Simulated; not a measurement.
# Zn/BeO/Ru: conductance against the thickness of the layer, part 3 of 6

Aim: the conductance of Zn/BeO/Ru junctions as the barrier thickens. The lower electrode is Zn hcp(0001), the upper one Ru hcp(0001); the barrier is BeO wurtzite(0001) (whole bilayers). In the first transport cell, after relaxation, the nearest pair of electrode and barrier is Zn–O at 2.13 Å, along the normal, at the lower face and Ru–Be at 2.68 Å, along the normal, at the upper one. All share a net of side 2.685 Å, which strains the lower electrode by +0.9 %, the upper one by -1.3 % and the barrier by -0.9 %, against typed lattice constants near PBE's. The first steps treat the bulk electrodes alone.

PBE DFT, plane waves, PAW files (the session's first sound run).

So far. Step 4 (Relaxation): The largest force component on a free atom ends at 0.017 eV/Å. At one or more of this run's solves the program warned of density in the dipole ramp over its bound, where dipole, forces and levels can be off.

## Step 5: Transmission over a wide range of energy

This step: PBE DFT, plane waves, PAW files; ballistic transmission by layer matching between semi-infinite leads.

System of this step: Zn/BeO/Ru. The cell holds 30 atoms: 11 Zn, 4 O, 4 Be and 11 Ru. Cell: a = 2.685 Å, b = 2.685 Å, c = 72.495 Å, α = 90.0°, β = 90.0°, γ = 120.0°. Regions: left electrode, 11 atoms (11 Zn); barrier, 8 atoms (4 O and 4 Be); right electrode, 11 atoms (11 Ru). Vacuum lies along c.

The relaxed core is set between ideal electrode layers (this cell holds 8 atomic planes between the electrodes; where that differs from the relaxed slab, whole periods were copied in or cut out without a new relaxation), which the solver continues as semi-infinite leads. A wide energy window on a coarse mesh (18×18) shows where the Fermi level lies against the barrier's bands; the projected density of states shows how far the metals' states reach in.

Contents of input.yaml:

```yaml
crystal:
  lattice:
    - [2.685, 0.0, 0.0]
    - [-1.3425, 2.3252782092, 0.0]
    - [0.0, 0.0, 72.4947294225]
  atoms:
    - { symbol: Zn, position: [0.33333333, 0.66666667, 0.0965587437] }
    - { symbol: Zn, position: [0.0, 0.0, 0.1309971596] }
    - { symbol: Zn, position: [0.33333333, 0.66666667, 0.1654355754] }
    - { symbol: Zn, position: [0.0, 0.0, 0.1998739912] }
    - { symbol: Zn, position: [0.33333333, 0.66666667, 0.234312407] }
    - { symbol: Zn, position: [0.0, 0.0, 0.2687508229] }
    - { symbol: Zn, position: [0.33333333, 0.66666667, 0.3031892387] }
    - { symbol: Zn, position: [0.0, 0.0, 0.3376276545] }
    - { symbol: Zn, position: [0.33333333, 0.66666667, 0.3720660703] }
    - { symbol: Zn, position: [0.0, 0.0, 0.4065044861] }
    - { symbol: Zn, position: [0.33333333, 0.66666667, 0.4407684749] }
    - { symbol: O, position: [0.33333333, 0.66666667, 0.4701887808] }
    - { symbol: Be, position: [0.66666667, 0.33333333, 0.4768039776] }
    - { symbol: O, position: [0.66666667, 0.33333333, 0.5005726751] }
    - { symbol: Be, position: [0.33333333, 0.66666667, 0.5073839471] }
    - { symbol: O, position: [0.33333333, 0.66666667, 0.5310819852] }
    - { symbol: Be, position: [0.66666667, 0.33333333, 0.5379084756] }
    - { symbol: O, position: [0.66666667, 0.33333333, 0.5616992005] }
    - { symbol: Be, position: [0.33333333, 0.66666667, 0.5684640643] }
    - { symbol: Ru, position: [0.33333333, 0.66666667, 0.6054903618] }
    - { symbol: Ru, position: [0.0, 0.0, 0.6347774892] }
    - { symbol: Ru, position: [0.33333333, 0.66666667, 0.6646290189] }
    - { symbol: Ru, position: [0.0, 0.0, 0.6944805485] }
    - { symbol: Ru, position: [0.33333333, 0.66666667, 0.7243320782] }
    - { symbol: Ru, position: [0.0, 0.0, 0.7541836079] }
    - { symbol: Ru, position: [0.33333333, 0.66666667, 0.7840351376] }
    - { symbol: Ru, position: [0.0, 0.0, 0.8138866672] }
    - { symbol: Ru, position: [0.33333333, 0.66666667, 0.8437381969] }
    - { symbol: Ru, position: [0.0, 0.0, 0.8735897266] }
    - { symbol: Ru, position: [0.33333333, 0.66666667, 0.9034412563] }
kpoints:
  mp_grid: { grid: [12, 12, 1] }
scf:
  occupations: { method: fermi_dirac, width: 0.1 }
  max_iter: 150
hamiltonian:
  xc: pbe
output:
  transmission:
    kmesh: [18, 18]
    e_range: [-3, 3]
    de: 0.1
    leads: [[4, 6], [24, 26]]
  dos: { projected: true, e_range: [-6, 5], de: 0.05 }
  write_potential: true
  write_density: true
  volumetric_format: npy
  elf: true
```

Command:

```console
$ dft run input.yaml --threads 4 --pin off --max-ram 10240MiB --backend cpu --events-out ev --progress --plain --runs-dir out
```

Numbers of over 12 decimals in the logs are rounded to 6 here.

The log of the run:

```text
[...]
Crystal: 30 atoms, lattice volume = 452.612 Å³
Basis set: ecut = 420 eV, 8985 PW (Γ)
Bands: 204, of which v1, the nominal top of the filled ones, is band 170 counted from 1 (169 counted from 0)
Symmetry: 6 space group operations
[...]
k-points: 19 of 144 (time reversal used)
[...]
SCF iter   1: F=—  HF=-103827.277793 eV  |F-HF|=—  |Δ(HF+E_count)|=         —  Δρ=3.06e-2  dr2=1.49e3  ethr=1.77e-3  ⟨swp⟩=9.1  Hψ=18880  notcnv=0  defer=48
[...]
SCF iter  11: F=-103824.651992 eV  HF=-103824.651992 eV  |F-HF|=7.82e-8  |Δ(HF+E_count)|=   4.56e-8  Δρ=2.49e-6  dr2=7.94e-8  ethr=2.94e-11  ⟨swp⟩=12.9  Hψ=19582  notcnv=0
SCF 1 converged in 11 iterations: F = -103824.651992 eV  dr2 = 7.94e-8
[...]
transmission: 242 of 2405 steps passed
transmission: 482 of 2405 steps passed
[...]
transmission: 2405 of 2405 steps passed
WARN: The output density's exchange-correlation potential varies sharply where the density is thin. Do not read a vacuum level from v_tot or v_xc, or from such a field of the output density. On a cell that repeats whose density bears no net charge and no dipole along the vacuum's axis use v_es (v_loc + v_h of the components); under efield.dipole_correction with no amplitude use v_es + v_field, which holds any externa [...]
SCF converged after 11 iterations
Free energy (F): -103824.651992 eV
[...]
Internal energy: -103824.218601 eV  (E = F + TS)
E sigma→0 (E₀):  -103824.435296 eV
Entropy (-TS):   -0.433391 eV (-14.446 meV/atom)
Fermi energy:    12.143214 eV
[...]
--- Band table (eV; the first three rows and the last of 19) ---
  k-point 0: bands = [... 166 lower, 10.2068, 10.5598, 10.9014, 10.9710, 10.9710, 11.2352, 11.2352, 11.3483, ... 30 higher]
  k-point 1: bands = [... 166 lower, 10.3899, 10.4854, 10.7255, 10.8464, 10.9031, 11.0685, 11.1166, 11.1414, ... 30 higher]
  k-point 2: bands = [... 166 lower, 10.5132, 10.6183, 10.6201, 10.6370, 10.8367, 10.9032, 10.9653, 11.1296, ... 30 higher]
  k-point 18: bands = [... 166 lower, 12.6724, 12.7180, 12.7339, 12.7419, 12.8542, 12.9065, 13.0752, 13.1039, ... 30 higher]
--- Transmission ---
  basis      : 55 plane waves across, 65 finite elements along
  points     : 37, standing for a mesh of 18 x 18
  energies   : 61 from -3.000000 to 3.000000 eV about the Fermi level, 0.100000 eV apart; the leads are filled to 0.000000 eV, and channels, transmission and decay are at 0.000000 eV
  crystal 0  : Zn2, at the sites [4, 6], period 4.9932 Å, over 24.97 Å; its Hamiltonian steps by up to 31.1 meV: too much for a lead, lay more layers or, if its atoms are ordered, name the step of that order
    offset         : up to 0.0000 Å between an atom of the period and one for which it stands
    channels       : 7.006173e-1 a spin
    conductance    : none, the energies end too early or step too widely for 300 K: set another output.transmission.e_range or a lower de, or, where they end at an eighth of basis.ecutwfc, a higher one
    slowest decay  : 0.0497 /Å at (0.3333, 0.0000)
  crystal 1  : Ru2, at the sites [24, 26], period 4.3282 Å, over 21.64 Å; its Hamiltonian steps by up to 5.2 meV
[...]
channels       : 1.376543e0 a spin
[...]
slowest decay  : 0.0632 /Å at (0.2778, 0.0556)
  junction   : crystal 0 to crystal 1, 18.93 to 52.13 Å
    transmission   : 2.421307e-4 a spin
[...]
```

It took 2.8 min on 4 threads of Arm Neoverse V2, shared host; peak memory 3.4 GiB; 11 min of CPU time.

In the SCF lines HF is the Harris–Foulkes energy and dr2 the Hartree energy of the density residual, in eV; the loop may stop once dr2 is under the threshold and the program's other checks hold. Hψ counts applications of the Hamiltonian.

This step gave:

```yaml
free_energy: -103824.6520 eV
fermi_energy: 12.14 eV
level_to_which_the_leads_are_filled: 0 eV from the Fermi level
transmission_at_the_fermi_level_a_spin_zone_mean: 2.42e-4
channels_of_the_lower_lead: 0.7006
channels_of_the_upper_lead: 1.377
potential_step_in_the_lower_lead: 31.1 meV
potential_step_in_the_upper_lead: 5.2 meV
```

One spin. Table of transmission, zone mean by energy, zero at the Fermi level:

| energy (eV) | transmission, zone mean |
| --- | --- |
| -3.00 | 0.0335 |
| -2.80 | 0.0145 |
| -2.70 | 0.0114 |
| -2.60 | 0.0130 |
| -2.50 | 0.00843 |
| -2.40 | 0.00824 |
| -2.20 | 0.00594 |
| -2.00 | 0.00294 |
| -1.90 | 0.00324 |
| -1.70 | 0.00263 |
| -1.50 | 0.00188 |
| -1.40 | 0.00150 |
| -1.30 | 0.00280 |
| -1.20 | 7.8e-4 |
| -1.10 | 8.9e-4 |
| -0.90 | 5.4e-4 |
| -0.70 | 6.2e-4 |
| -0.60 | 7.5e-4 |
| -0.40 | 4.8e-4 |
| -0.20 | 4.1e-4 |
| -0.10 | 4.0e-4 |
| 0.00 | 2.4e-4 |
| 0.10 | 1.1e-4 |
| 0.20 | 8.9e-5 |
| 0.40 | 6.8e-5 |
| 0.60 | 4.9e-5 |
| 0.70 | 5.9e-5 |
| 0.90 | 5.4e-5 |
| 1.10 | 6.3e-5 |
| 1.20 | 5.1e-5 |
| 1.40 | 6.9e-5 |
| 1.50 | 7.9e-5 |
| 1.70 | 8.2e-5 |
| 1.90 | 7.9e-5 |
| 2.00 | 8.1e-5 |
| 2.20 | 9.3e-5 |
| 2.40 | 6.0e-5 |
| 2.50 | 5.8e-5 |
| 2.70 | 5.9e-5 |
| 2.80 | 6.1e-5 |
| 3.00 | 8.5e-5 |

One spin. Open channels, zone mean against energy, zero at the Fermi level:

```
energy (eV)  lower lead  upper lead
      -3.00       0.818        1.79
      -2.80       0.846        1.70
      -2.60       0.901        1.73
      -2.40       0.883        1.49
      -2.20       0.873        1.43
      -2.00       0.910        1.61
      -1.80       0.855        1.77
      -1.60       0.892        1.81
      -1.30       0.799        1.69
      -1.10       0.836        1.52
      -0.90       0.836        1.43
      -0.70       0.744        1.58
      -0.50       0.688        1.62
      -0.30       0.651        1.38
      -0.10       0.645        1.38
       0.00       0.701        1.38
       0.10       0.762        1.36
       0.30       0.744        1.41
       0.50       0.818        1.36
       0.70       0.873        1.58
       0.90       0.991        1.80
       1.10        1.03        1.83
       1.30        1.14        1.94
       1.60        1.31        1.56
       1.80        1.16        1.22
       2.00        1.19       0.556
       2.20        1.30       0.574
       2.40        1.29       0.630
       2.60        1.27       0.630
       2.80        1.38       0.741
       3.00        1.42       0.759
```

Transmission over k1 and k2. At 0.0000 eV from the Fermi level; zeros and values more than six decades under the largest are shown at that floor.

log10 of the mean of each cell; the least values stand at a floor. Values, 12 rows by 16 columns:
```
-8.0 -8.0 -4.8 -4.6 -8.0 -8.0 -4.4 -5.3 -8.0 -8.0 -8.0 -5.1 -3.5 -3.7 -5.4 -8.0
-4.3 -4.4 -8.0 -8.0 -6.2 -6.4 -6.1 -6.9 -8.0 -5.0 -4.3 -4.5 -5.0 -5.5 -5.5 -4.8
-5.5 -8.0 -6.7 -4.9 -4.8 -4.8 -4.6 -4.6 -4.7 -5.5 -6.4 -5.9 -3.5 -3.7 -5.2 -3.3
-4.4 -8.0 -6.7 -5.5 -4.7 -3.9 -3.6 -3.5 -3.8 -4.6 -5.8 -7.3 -6.1 -4.4 -4.9 -5.1
-5.3 -4.4 -6.4 -5.5 -4.4 -3.5 -3.2 -2.6 -2.6 -3.3 -3.9 -4.9 -5.6 -4.5 -5.0 -8.0
-5.0 -8.0 -8.0 -4.9 -4.7 -3.7 -3.2 -2.2 -2.0 -2.4 -3.3 -4.0 -4.8 -5.1 -8.0 -8.0
-8.0 -8.0 -5.1 -4.9 -5.3 -4.6 -3.6 -3.2 -2.3 -2.4 -3.2 -3.6 -4.5 -5.4 -6.9 -4.7
-4.4 -8.0 -4.6 -4.4 -6.5 -6.1 -4.7 -3.8 -3.4 -3.3 -3.4 -3.7 -4.6 -5.9 -6.9 -4.7
-4.4 -3.6 -5.1 -3.8 -3.9 -6.4 -6.1 -5.1 -4.8 -4.4 -4.4 -4.7 -4.9 -5.1 -6.6 -8.0
-4.1 -3.6 -5.4 -3.9 -3.8 -4.4 -4.3 -5.3 -5.0 -5.4 -5.8 -5.5 -5.1 -5.4 -8.0 -4.4
-8.0 -8.0 -5.4 -3.9 -3.9 -5.5 -8.0 -8.0 -8.0 -5.3 -4.8 -8.0 -8.0 -4.8 -5.3 -8.0
-5.0 -8.0 -4.7 -3.8 -3.9 -4.5 -5.0 -8.0 -5.0 -5.3 -4.5 -4.6 -5.6 -4.3 -4.8 -8.0
```
Columns: k1 (b1) from -0.5 to 0.444; rows upwards: k2 (b2) from -0.5 to 0.444.

Open channels of the lower lead over k1 and k2. At 0.0000 eV from the Fermi level.

Ten even steps from '_' (0.00) to '@' (2.00):
```
______++++++++++__________++++++____
____________________________@@@@____
++++____++++++++++____++++++@@@@@@++
++++__++++++++++++++++__++++++@@@@++
++++__++++++++++++++++++__++++++__++
++++__++++++++++++++++++++__++++____
__++__++++++++++++++++++++++__++____
______++++++++++++++++++++++++______
@@______++++++++++++++++++++++______
________++++++++++++++++++++++++____
______++__++++++++++++++++++++++__++
++____++++__++++++++++++++++++++__++
++++__++++++__++++++++++++++++++__++
++++@@@@++++++__++++++++++++++++__++
++++@@@@@@++++++____++++++++++____++
______@@@@__________________________
______++++++__________++++++++++____
@@____++++++++____@@____++++++++____
```
Columns: k1 (b1) from -0.5 to 0.444; rows upwards: k2 (b2) from -0.5 to 0.444.

Open channels of the upper lead over k1 and k2. At 0.0000 eV from the Fermi level.

Ten even steps from '_' (0.00) to '@' (3.00):
```
@@@@@@--______--@@@@@@--------------
--@@@@--________--@@@@--------------
--------__------__------------------
--______************______----------
--____--**************--____--------
--____--****************--____------
----__--******************--__------
@@@@--__********@@@@********__--@@@@
@@@@@@--********@@@@@@********--@@@@
@@@@@@--__********@@@@********__--@@
--------__--******************--__--
--------____--****************--____
----------____--**************--____
------------______************______
--------------------__------__------
----------------@@@@--________--@@@@
@@--------------@@@@@@--______--@@@@
@@@@------------@@@@@@------------@@
```
Columns: k1 (b1) from -0.5 to 0.444; rows upwards: k2 (b2) from -0.5 to 0.444.

Projected DOS an atom over height of the atomic layer and energy from the Fermi level. Layers: Zn Zn Zn Zn Zn Zn Zn Zn Zn Zn Zn O Be O Be O Be O Be Ru Ru Ru Ru Ru Ru Ru Ru Ru Ru Ru; projections on atoms miss part of the total, and the computed bands can run out at the top of the range; a column is the mean of 2 neighbouring layers, the last of those left over.

Values in states/eV, 22 rows by 15 columns, each cell a mean:
```
0.04 0.03 0.03 0.03 0.03 0.04 0.01 0.00 0.01 0.12 0.11 0.13 0.11 0.12 0.13
0.04 0.02 0.03 0.03 0.04 0.04 0.01 0.00 0.01 0.18 0.25 0.21 0.21 0.21 0.25
0.06 0.05 0.05 0.05 0.05 0.04 0.01 0.00 0.01 0.18 0.19 0.22 0.23 0.23 0.19
0.07 0.06 0.06 0.07 0.07 0.06 0.01 0.00 0.01 0.17 0.19 0.17 0.16 0.17 0.20
0.08 0.09 0.08 0.07 0.08 0.06 0.01 0.00 0.01 0.16 0.21 0.20 0.20 0.19 0.22
0.09 0.07 0.08 0.08 0.08 0.08 0.01 0.00 0.01 0.25 0.36 0.37 0.38 0.36 0.38
0.10 0.09 0.09 0.11 0.13 0.06 0.01 0.00 0.01 0.44 1.19 1.26 1.25 1.23 0.90
0.16 0.17 0.18 0.14 0.13 0.06 0.00 0.00 0.01 0.59 1.62 1.65 1.64 1.69 1.62
0.13 0.11 0.11 0.15 0.14 0.06 0.00 0.00 0.01 0.62 1.15 1.09 1.11 1.12 1.28
0.11 0.15 0.16 0.12 0.08 0.06 0.00 0.00 0.01 0.65 0.90 0.87 0.86 0.85 1.30
0.05 0.05 0.07 0.08 0.09 0.08 0.00 0.00 0.02 0.71 0.86 0.84 0.80 0.83 1.17
0.09 0.08 0.07 0.06 0.11 0.10 0.00 0.00 0.02 0.70 0.93 0.89 0.94 0.92 1.18
0.14 0.12 0.13 0.13 0.16 0.17 0.01 0.01 0.03 0.76 1.15 1.17 1.19 1.14 1.25
0.18 0.15 0.16 0.16 0.17 0.16 0.01 0.01 0.03 1.10 1.50 1.62 1.58 1.59 1.85
0.17 0.22 0.21 0.20 0.16 0.20 0.02 0.01 0.03 1.08 1.52 1.51 1.53 1.53 1.69
0.19 0.15 0.15 0.16 0.13 0.48 0.12 0.03 0.02 0.73 1.46 1.55 1.51 1.58 1.43
0.25 0.20 0.19 0.20 0.24 1.05 0.56 0.14 0.03 0.45 0.96 1.00 1.01 0.98 0.93
0.25 0.23 0.23 0.23 0.23 0.91 0.71 0.40 0.11 0.67 1.33 1.27 1.31 1.34 1.36
0.20 0.21 0.22 0.20 0.18 0.70 0.96 0.90 0.41 0.54 1.22 1.30 1.29 1.25 1.13
0.21 0.17 0.17 0.17 0.19 0.56 0.50 0.92 0.64 0.64 1.26 1.18 1.15 1.12 1.41
0.24 0.20 0.22 0.23 0.23 0.49 0.52 0.61 0.71 0.46 1.63 1.43 1.45 1.47 1.24
0.21 0.24 0.23 0.22 0.20 0.39 0.49 0.51 0.90 0.25 1.41 1.34 1.34 1.41 0.80
```
Columns: height of the atomic layer (Å) from 8.25 to 64.4 (not evenly spaced); rows upwards: energy from the Fermi level (eV) from -6 to 5.

Electrostatic potential energy in the ca plane at fractional y = 0.667, with atoms of Zn and O and Be and Ru within 0.2 Å of it. With pseudopotentials it is smooth inside the atoms' cores, unlike the true potential.

Values in eV, 5 rows by 16 columns, each cell a mean:
```
 11  12  10  -5  12  12  12  13   7  12  10  13   9   9  10  12
  3   6  11   2  12   3   6  12   8  13   8  12   7  11  10   8
-19 -12  13  12  12 -19 -11  -5  -8  12 -15  -1 -22  11  -1 -13
-23 -15  13  12  12 -23 -14 -10 -13  12 -21  -5 -28  10  -4 -19
 -4   0  12   6  12  -4   1   9   6  13   3   9   2  11   8   3
```
Columns run along c (16.0 Å, from fractional 0.36 to 0.58 of the cell; values clipped at the 3rd and 97th percentile), rows up along a (2.7 Å). Atoms in or near the plane, at fractional coordinates: Zn at (0.37, 0.33), Zn at (0.44, 0.33), O at (0.47, 0.33), Be at (0.51, 0.33), O at (0.53, 0.33), Be at (0.57, 0.33).

Valence density in the ca plane at fractional y = 0.667, with atoms of Zn and O and Be and Ru within 0.2 Å of it. It is the smooth field of the valence electrons, not physical close to the nuclei.

Ten steps, logarithmic in the rise over the least value, from '0' (0 e/Å³) to '9' (26 e/Å³), each cell a mean:
```
00100001222000011000001000122200001000122210
00100001222000011000001000122200001000122210
11221000111000122100122100112100122210012100
24542000010001255311345310011101245310011100
37973100000001489622466520000002466520000000
37983100000001489622466520000002466520000000
25652000010001356411355310001101255420001100
12221000111000122100122200012100122210012100
```
Columns run along c (16.0 Å, from fractional 0.36 to 0.58 of the cell), rows up along a (2.7 Å). Atoms in or near the plane, at fractional coordinates: Zn at (0.37, 0.33), Zn at (0.44, 0.33), O at (0.47, 0.33), Be at (0.51, 0.33), O at (0.53, 0.33), Be at (0.57, 0.33).

ELF in the ca plane at fractional y = 0.667, with atoms of Zn and O and Be and Ru within 0.2 Å of it. It is the smooth field of the valence electrons, not physical close to the nuclei.

Ten even steps from '0' (0.00) to '9' (0.83), each cell a mean:
```
22233333222222223333320123211478851023311478
22233333222222223333320123211478851013211478
22222222222222222222211478741367731368841257
33221012223333322210112799971134313799972124
43220001224454322200013985882000005985883000
43220001224444322200013985882000005985883000
33221001223333322210112799971123203899982023
22222222222222222222211479841257731478851257
```
Columns run along c (16.0 Å, from fractional 0.35 to 0.57 of the cell), rows up along a (2.7 Å). Atoms in or near the plane, at fractional coordinates: Zn at (0.37, 0.33), Zn at (0.44, 0.33), O at (0.47, 0.33), Be at (0.51, 0.33), O at (0.53, 0.33).

At the Fermi level the transmission is 2.4e-4, as a zone mean for one spin on this coarse mesh. At the Fermi level the layers of this cell's barrier hold from 1.9e-4 to 0.065 states an eV and atom. In the worse lead the potential repeats within 31 meV, which the program flags as too much for a lead, so G carries that doubt.

[end of part 3 of 6]

[Logs are printed without paths, hosts, clocks, repeated set-up lines and the standing remarks that a program may print on its own settings, such as how far it seeks lower states.]

[Hosts, paths, dates, database ids (printed as entryN), source tags and the programs' standing remarks are cut or masked in the printed files.]
